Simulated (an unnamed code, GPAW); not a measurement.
# Fe chain with one Au atom in line: current against bias, fitted and tested on a withheld row

System: Fe chain with one Au atom in line, 12 Fe and 1 Au in the cell. Cell as run: a = 9.000, b = 9.000, c = 29.592 Å, angles 90.0, 90.0, 90.0°, 13 atoms.

Method: unnamed-code plane waves; relaxation of the junction with the lead ends held; PAW set soft_1; GPAW LCAO, PAW setups; Landauer transmission from Green's functions with principal layers (ASE), zero bias (GPAW 26.7.0). Settings shared by all rows: DZP basis, PBE, grid spacing 0.18 Å, smearing width 0.1 eV, energies (-2, 2, 0.025) eV, broadening 0.0001 eV, 1×1×3 SCF mesh, 17 k-points along the leads, period 6.78 Å, temperature 300 K, collinear spin, starting moments on Fe, summing to 36 μB. Spin-orbit coupling is left out, which matters for the heavy atoms here. The currents use the zero-bias T(E) throughout, which holds only while the bias is small against the distance to the nearest feature. One magnetic start was tried; another order may lie lower.

Current through one cell, from the zero-bias transmission. not self-consistent under bias; the bias window is split evenly.

Computed values, one withheld:

| bias (V) | current (μA) |
| --- | --- |
| 0.1 | 5.0 |
| 0.2 | 10.0 |
| 0.5 | ? |
| 1 | 52.6 |
| 1.5 | 81.3 |
| 2 | 107.9 |

**Question.** Fit the rows given and predict the current at bias = 0.5 V.

**Law.** With a transmission fixed at zero bias and a window split evenly, the current is odd in the bias: the first term is the conductance and the next ones follow the change of the transmission across the window. In symbols, I = c1 V + c3 V³ + c5 V⁵, with current in μA.

**Fit.** Least squares on 5 rows gives c1 = 50.161, c3 = 2.8958 and c5 = -0.48722.

| bias (V) | computed | fit | computed − fit |
| --- | --- | --- | --- |
| 0.1 | 5.0 | 5.02 | -0.02 |
| 0.2 | 10.0 | 10.06 | -0.06 |
| 1 | 52.6 | 52.57 | 0.03 |
| 1.5 | 81.3 | 81.31 | -0.01 |
| 2 | 107.9 | 107.90 | 0.00 |

In this fit the linear term is a conductance of 0.647 G₀ (G₀ = 77.48 μS).

**Prediction.** At bias = 0.5 V the law predicts 25.43 μA. The computed value is 24.9 μA, 0.53 below the prediction (2.1 % of it). The row lies between fitted rows, so this is an interpolation. The miss is 17 times the rms residual of the fit, 0.03.

The run (GPAW, transmission, PBE, LCAO, spin-polarised, Fe12Au, 13 atoms, k-mesh 1×1×3, basis dzp, transverse mesh 1×1) took 21 min on 1 thread of Intel Xeon Platinum 8259CL at 2.50GHz (Skylake/Cascade Lake), shared host.

[Hosts, paths, dates, database ids (printed as entryN), source tags and the programs' standing remarks are cut or masked in the printed files.]
